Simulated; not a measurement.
# Ta7NbC4S8 (Ta on 88 % of the Nb sites, one arrangement): spectral function in the small cell's zone, part 2 of 2

Aim: the bands of Ta7NbC4S8 (Ta on 88 % of the Nb sites, one arrangement) unfolded onto the small cell's zone, to see what the second element does to them.

DFT, LDA, plane-wave PAW, default files, scalar-relativistic (the session's first sound run).

So far: The structure; Relaxing the atoms; Effective bands.

The structure was built from a prototype and need not be the compound's stable phase.

## (3) Effective bands (continued)

ELF in the ac plane at fractional y = 0.167, with atoms of Ta and Nb and S within 0.2 Å of it. It is the smooth field of the valence electrons, not physical close to the nuclei.

Ten even steps from '0' (0.02) to '9' (0.93), each cell a mean:
```
444432224444432223
222222222222222222
122112221122112221
122123431122123431
111357764211357764
412687787412687787
623784168623884168
623883068623883158
512798788512798789
301699998401699998
100368985100368985
000013320000013320
121000000121000000
465310001465300001
787520013687520013
788631025788631015
788741125788741125
677631114777521113
355335642455235642
132266574132267674
122264165121275375
243266574243267674
465335642465236652
566421113566422213
```
Columns run along a (6.6 Å), rows up along c (8.8 Å). Atoms in or near the plane, at fractional coordinates: Ta at (0.33, 0.13), Nb at (0.83, 0.13), S at (0.33, 0.69), S at (0.83, 0.69).

Valence density in the ac plane at fractional y = 0.167, with atoms of Ta and Nb and S within 0.2 Å of it. It is the smooth field of the valence electrons, not physical close to the nuclei.

Values in e/Å³, 13 rows by 16 columns, each cell a mean:
```
0.5 0.6 0.5 0.3 0.2 0.2 0.2 0.3 0.5 0.6 0.5 0.3 0.2 0.2 0.2 0.3
0.5 0.8 0.6 0.3 0.2 0.2 0.2 0.3 0.5 0.8 0.6 0.3 0.2 0.2 0.2 0.3
0.3 0.4 0.4 0.4 0.6 0.6 0.6 0.4 0.3 0.4 0.4 0.4 0.6 0.7 0.6 0.4
0.3 0.2 0.3 0.7 1.0 0.7 1.0 0.8 0.3 0.2 0.3 0.7 1.0 0.7 1.0 0.8
0.2 0.1 0.2 0.6 1.0 0.9 1.0 0.6 0.2 0.1 0.2 0.6 1.0 0.9 1.0 0.6
0.1 0.0 0.1 0.1 0.3 0.4 0.3 0.2 0.1 0.0 0.1 0.1 0.3 0.4 0.3 0.2
0.0 0.0 0.0 0.0 0.0 0.0 0.0 0.0 0.0 0.0 0.0 0.0 0.0 0.0 0.0 0.0
0.1 0.2 0.2 0.1 0.1 0.0 0.0 0.1 0.1 0.2 0.2 0.1 0.0 0.0 0.0 0.1
0.4 0.5 0.4 0.3 0.1 0.1 0.1 0.2 0.4 0.5 0.4 0.2 0.1 0.1 0.1 0.2
0.4 0.5 0.4 0.4 0.4 0.5 0.4 0.4 0.4 0.4 0.4 0.3 0.4 0.5 0.4 0.3
0.3 0.2 0.3 0.9 2.9 3.7 3.2 1.2 0.3 0.2 0.3 0.9 2.9 4.1 3.3 1.1
0.3 0.3 0.3 1.2 3.5 4.0 3.7 1.5 0.4 0.3 0.3 1.1 3.8 4.7 4.1 1.4
0.4 0.5 0.4 0.4 0.8 1.2 0.9 0.5 0.4 0.5 0.4 0.4 0.8 1.2 0.9 0.5
```
Columns run along a (6.6 Å), rows up along c (8.8 Å). Atoms in or near the plane, at fractional coordinates: Ta at (0.33, 0.13), Nb at (0.83, 0.13), S at (0.33, 0.69), S at (0.83, 0.69).

Recipe: projected DOS times atomic cross section and asymmetry factor (unpolarised light, 45° from the beam), occupied states only, Fermi edge at 300 K, a Lorentzian width of 0.1 eV growing by 0.08 eV per eV of binding energy, and a resolution of 0.2 eV. The files freeze Ta 4f, so the spectra stop above those lines. Curves are cut 10 eV under the photon energy, above any shell that the free atom's threshold puts out of reach, or at the lower edge of the window: 11.2 eV at 21.2 eV, 16.2 eV at 100 eV, 16.2 eV at 1486.7 eV, 16.2 eV at 2150 eV and 16.2 eV at 5950 eV. A star in tables and legends marks shells that hold the states left over by the projection (0.9 % of the filled ones), a stand-in for orbitals that the files don't project on. Matrix elements of the solid and inelastic losses aren't modelled, nor non-dipole terms, which matter above 3 keV.

Share of each shell in the spectrum's area (%), by photon energy:

| shell | 21.2 eV | 100 eV | 1486.7 eV | 2150 eV | 5950 eV |
| --- | --- | --- | --- | --- | --- |
| C 2s | 0.3 | 8.7 | 2.4 | 1.9 | 1.3 |
| C 2p | 15.5 | 11.1 | 0.3 | 0.1 | 0.0 |
| Nb 4d | 9.1 | 1.3 | 4.5 | 3.4 | 1.5 |
| S 3s | 0.0 | 15.8 | 20.7 | 21.1 | 24.5 |
| S 3p | 14.8 | 47.2 | 15.5 | 11.7 | 5.7 |
| Ta 6s | 0.0 | 0.3 | 1.3 | 1.7 | 4.0 |
| Ta 5d | 60.2 | 15.5 | 54.9 | 59.4 | 61.9 |

States with weight above 0.08 nearest the zero at Γ of the zone, within the window kept, -7.5 to 3.3 eV (levels that the program groups as degenerate share a row):

| E (eV) | weight, total |
| --- | --- |
| -2.23 | 1.97 |
| -1.18 | 1.00 |
| -0.84 | 1.99 |
| -0.18 | 2.00 |
| -0.10 | 0.99 |
| 1.76 | 0.94 |
| 1.85 | 0.96 |
| 2.10 | 0.96 |
| 2.19 | 0.10 |
| 3.01 | 0.39 |

States with weight above 0.08 nearest the zero at M of the zone, within the window kept, -7.5 to 3.3 eV (levels that the program groups as degenerate share a row):

| E (eV) | weight, total |
| --- | --- |
| -2.31 | 0.66 |
| -2.31 | 0.33 |
| -2.13 | 0.33 |
| -2.12 | 0.67 |
| -1.60 | 0.33 |
| -1.58 | 0.67 |
| 1.75 | 0.33 |
| 1.76 | 0.35 |
| 1.85 | 0.35 |
| 2.19 | 0.63 |

States with weight above 0.08 nearest the zero at K of the zone, within the window kept, -7.5 to 3.3 eV (levels that the program groups as degenerate share a row):

| E (eV) | weight, total |
| --- | --- |
| -3.76 | 0.99 |
| -3.75 | 1.00 |
| -3.23 | 0.93 |
| -3.23 | 0.95 |
| 0.76 | 0.99 |
| 0.79 | 0.99 |
| 0.80 | 0.98 |
| 2.86 | 0.26 |
| 2.99 | 0.93 |
| 3.06 | 0.71 |

States with weight above 0.08 nearest the zero at A of the zone, within the window kept, -7.5 to 3.3 eV (levels that the program groups as degenerate share a row):

| E (eV) | weight, total |
| --- | --- |
| -2.57 | 0.99 |
| -2.21 | 1.99 |
| -0.83 | 1.99 |
| -0.23 | 2.00 |
| 0.29 | 0.99 |
| 1.72 | 0.41 |
| 1.83 | 1.49 |
| 2.05 | 0.97 |
| 2.20 | 0.10 |
| 2.99 | 0.19 |

The largest force component on a free atom is 0.027 eV/Å, so the atoms are at rest for these settings too. At the Fermi level the DOS is 7.28 states/eV a cell, and on the broadened curves Ta 5d holds 42 % of the total there.

## (4) With spin–orbit coupling

This step: DFT, LDA, plane-wave PAW, default files, with spin-orbit coupling.

Spin–orbit coupling splits and shifts levels of heavy atoms, so the bands are solved again with spinors.

input.yaml

```yaml
crystal:
  lattice:
    - [3.2845439536, -5.6889970075, 0.0]
    - [-6.5690879074, 1.0e-10, 0.0]
    - [0.0, 0.0, -8.7891078188]
  atoms:
    - { symbol: Ta, position: [0.333517502, 0.167035004, 0.1326345998] }
    - { symbol: Nb, position: [0.8333333333, 0.1666666667, 0.1312012168] }
    - { symbol: Ta, position: [0.333517502, 0.666482498, 0.1326345998] }
    - { symbol: Ta, position: [0.832964996, 0.666482498, 0.1326345998] }
    - { symbol: Ta, position: [0.1655725861, 0.3327862931, 0.8684000702] }
    - { symbol: Ta, position: [0.6672137069, 0.3327862931, 0.8684000702] }
    - { symbol: Ta, position: [0.1666666667, 0.8333333333, 0.8665172079] }
    - { symbol: Ta, position: [0.6672137069, 0.8344274139, 0.8684000702] }
    - { symbol: S, position: [0.33377771, 0.1675554201, 0.6863251742] }
    - { symbol: S, position: [0.8333333333, 0.1666666667, 0.6863479088] }
    - { symbol: S, position: [0.33377771, 0.66622229, 0.6863251742] }
    - { symbol: S, position: [0.8324445799, 0.66622229, 0.6863251742] }
    - { symbol: S, position: [0.1677765764, 0.3338882882, 0.3140921083] }
    - { symbol: S, position: [0.6661117118, 0.3338882882, 0.3140921083] }
    - { symbol: S, position: [0.1666666667, 0.8333333333, 0.3138231925] }
    - { symbol: S, position: [0.6661117118, 0.8322234236, 0.3140921083] }
    - { symbol: C, position: [0.5, 0.5, 0.0001185667] }
    - { symbol: C, position: [0.0015036913, 0.5030073825, -0.0007879834] }
    - { symbol: C, position: [0.4969926175, -0.0015036913, -0.0007879834] }
    - { symbol: C, position: [0.0015036913, -0.0015036913, -0.0007879834] }
kpoints:
  mp_grid: { grid: [6, 6, 4] }
scf:
  occupations: { method: fermi_dirac, width: 0.05 }
  n_extra_bands: 44
hamiltonian:
  xc: lda
  pseudopotentials: { kind: paw_fr }
output:
  forces: true
  stress: true
  eigenstates:
    kpoints:
      - [0.0, 0.0, 0.0]
      - [0.0, -0.1, 0.0]
      - [0.0, -0.2, 0.0]
      - [0.0, -0.3, 0.0]
      - [0.0, -0.4, 0.0]
      - [0.0, -0.5, 0.0]
      # [... 36 more points ...]
      - [0.444445, 0.27777833, -0.5]
      - [0.333334, 0.333334, -0.5]
    e_range: [-9.0, 4.0]
    unfold: { supercell_matrix: [[0, -2, 0], [-2, 0, 0], [0, 0, -1]] }
magnetization:
  noncollinear: true
  spin_orbit: true
```

Launch:

```console
$ dft run input.yaml --threads 4 --pin off --max-ram 12288MiB --backend cpu --events-out ev --progress --plain --runs-dir out
```

Elapsed: 21 min, on 4 threads of Arm Neoverse V1, shared host; peak memory 6 GiB.

This step gave:

```yaml
free_energy: -80321.6787 eV
energy_at_zero_smearing: -80321.6498 eV
smearing_term_ts: 0.05786 eV
pressure: -5.021 GPa
```

A(k,E), total over k along the path and E. Zero: Fermi level.

Ten even steps from '0' (0.1 eV⁻¹) to '9' (7.9 eV⁻¹), each cell a mean:
```
667765653454355766555565454258
344224344214446432224531344432
763355555101243577776435655620
211342101521002122222235311153
014310000271001210113331000016
453000000125422443444310000012
830000000200254378774000000020
753000012000002367763200001200
566532231000002464225442333100
344666521000024634545677542000
545457763101365455674665777410
022311135454553300135333113665
025232124999634400222222311269
222436666655534133100232477765
323587777424673233222357777752
541254322465531255555326533246
013311233344344200000231122234
013320000233322200000132000023
221012012100000122112201200220
000001221000000001121000122100
000000000000000000000000000000
000000000000000000000000000000
```
Columns: k along the path (Å⁻¹) from 0 to 5.12 (not evenly spaced); rows upwards: E (eV) from -8.7 to 3.25.

Peaks of A(k,E) at the labelled points: for each region the eleven nearest the zero at most, each over 6 % of that point's highest, and the highest may be left out; weight and spread sum the levels within three half widths or 0.3 eV, so near peaks share levels. Peaks of the spectral function, the first 40 of 55 rows:

| point | weight on | E (eV) | A (1/eV) | weight near the peak | rms spread of levels (eV) |
| --- | --- | --- | --- | --- | --- |
| Γ | total | -6.9 | 3.982 | 1.997 | 0.102 |
| Γ | total | -5 | 8.013 | 4.006 | 0.053 |
| Γ | total | -4.34 | 4.608 | 2.029 | 0.063 |
| Γ | total | -2.24 | 7.632 | 4 | 0.062 |
| Γ | total | -1.18 | 6.184 | 5.979 | 0.172 |
| Γ | total | -0.86 | 8.825 | 5.968 | 0.171 |
| Γ | total | -0.1 | 10.56 | 5.981 | 0.086 |
| Γ | total | 1.78 | 7.832 | 5.82 | 0.197 |
| Γ | total | 2.16 | 5.494 | 5.929 | 0.201 |
| Γ | total | 3.16 | 7.863 | 4.062 | 0.094 |
| M | total | -5.56 | 4.347 | 1.997 | 0.044 |
| M | total | -4.62 | 7.098 | 6.003 | 0.196 |
| M | total | -4.34 | 6.348 | 6.657 | 0.289 |
| M | total | -3.96 | 5.321 | 4.001 | 0.189 |
| M | total | -2.36 | 7.614 | 6 | 0.165 |
| M | total | -2.14 | 6.629 | 6 | 0.165 |
| M | total | -1.58 | 4.875 | 1.999 | 0.014 |
| M | total | 1.78 | 4.661 | 3.393 | 0.199 |
| M | total | 2.2 | 4.599 | 2.782 | 0.179 |
| M | total | 2.98 | 7.081 | 3.991 | 0.099 |
| K | total | -6 | 5.882 | 3.829 | 0.119 |
| K | total | -5.22 | 5.921 | 4.156 | 0.136 |
| K | total | -5.02 | 5.943 | 4.154 | 0.136 |
| K | total | -3.8 | 10.59 | 5.948 | 0.091 |
| K | total | -3.24 | 9.466 | 5.996 | 0.198 |
| K | total | 0.8 | 11.16 | 5.917 | 0.058 |
| K | total | 2.88 | 5.082 | 3.934 | 0.142 |
| K | total | 3.12 | 5.132 | 4.178 | 0.177 |
| A | total | -7.16 | 3.209 | 2.001 | 0.104 |
| A | total | -5 | 7.847 | 3.997 | 0.051 |
| A | total | -3.24 | 4.761 | 1.991 | 0 |
| A | total | -2.56 | 6.001 | 5.979 | 0.175 |
| A | total | -2.24 | 8.213 | 5.998 | 0.176 |
| A | total | -0.82 | 8.45 | 3.972 | 0.048 |
| A | total | -0.24 | 7.895 | 3.995 | 0.07 |
| A | total | 0.32 | 5.111 | 1.982 | 0 |
| A | total | 1.78 | 7.984 | 5.872 | 0.181 |
| A | total | 2.1 | 5.712 | 5.934 | 0.184 |
| A | total | 3.22 | 7.997 | 3.988 | 0.085 |
| L | total | -7.48 | 3.473 | 2 | 0.122 |

Levels are drawn here with a half width of 0.15 eV, so heights of A(k,E) don't compare between steps with other widths.

## (5) Results

```yaml
least_gap_of_the_main_run_on_its_meshes_and_path: under 0.05 eV or none
weight_of_the_stored_levels_near_the_edges_6_ev_each_way_at_most_held_by_levels_of_under_half_a_state: 17 %, in 14.9 levels a point
strongest_listed_peak_within_13_ev_of_the_zero_at_1486p7_ev: 4.7 eV binding, mostly Ta 5d
strongest_listed_peak_within_13_ev_of_the_zero_at_21p2_ev: 4.7 eV binding, mostly Ta 5d
nb_4d_centre_of_the_filled_part: -4.44 eV (4.1 states an atom)
```

In Ta7NbC4S8 (Ta on 88 % of the Nb sites, one arrangement), 69 % of the unfolded weight of the stored levels near the edges (6 eV each way at most) lies in levels of weight 0.8 or more, which follow one band of the small cell, and 17 % in levels under 0.5 (counting the strongest levels, 40 or so a point); close or degenerate levels can share a band's weight without a visible splitting, and the cell has no clear gap on its mesh. At 21.2 eV the valence spectrum has its highest listed peaks within 10.8 eV at 0.6 eV (Ta 5d), 1.2 eV (Ta 5d), 2.5 eV (Ta 5d) and 4.7 eV (Ta 5d). At 1486.7 eV the valence spectrum has its highest listed peaks within 13 eV at 0.6 eV (Ta 5d), 1.2 eV (Ta 5d), 2.5 eV (Ta 5d), 4.7 eV (Ta 5d) and 12.7 eV (S 3s). The shell named is the one with most of the intensity, cross sections included, not always the one with most states there. The run has no spin polarisation and ends without a clear gap; magnetic or distorted states weren't searched for. Point labels of the unfolded spectra are those of the small cell's ideal zone; band tables of other cells use their own zones, and a strained cell shifts the points a little. In an ordered cell, fractional weights come from the new period, which folds the small cell's bands onto each other and mixes them.

[Logs are printed without paths, hosts, clocks, repeated set-up lines and the standing remarks that a program may print on its own settings, such as how far it seeks lower states.]

[Hosts, paths, dates, database ids (printed as entryN), source tags and the programs' standing remarks are cut or masked in the printed files.]

[Maps of the electrostatic potential energy from the program leave out the sawtooth potential of an applied field or a dipole correction, so their vacuum need not be flat; work functions include it.]
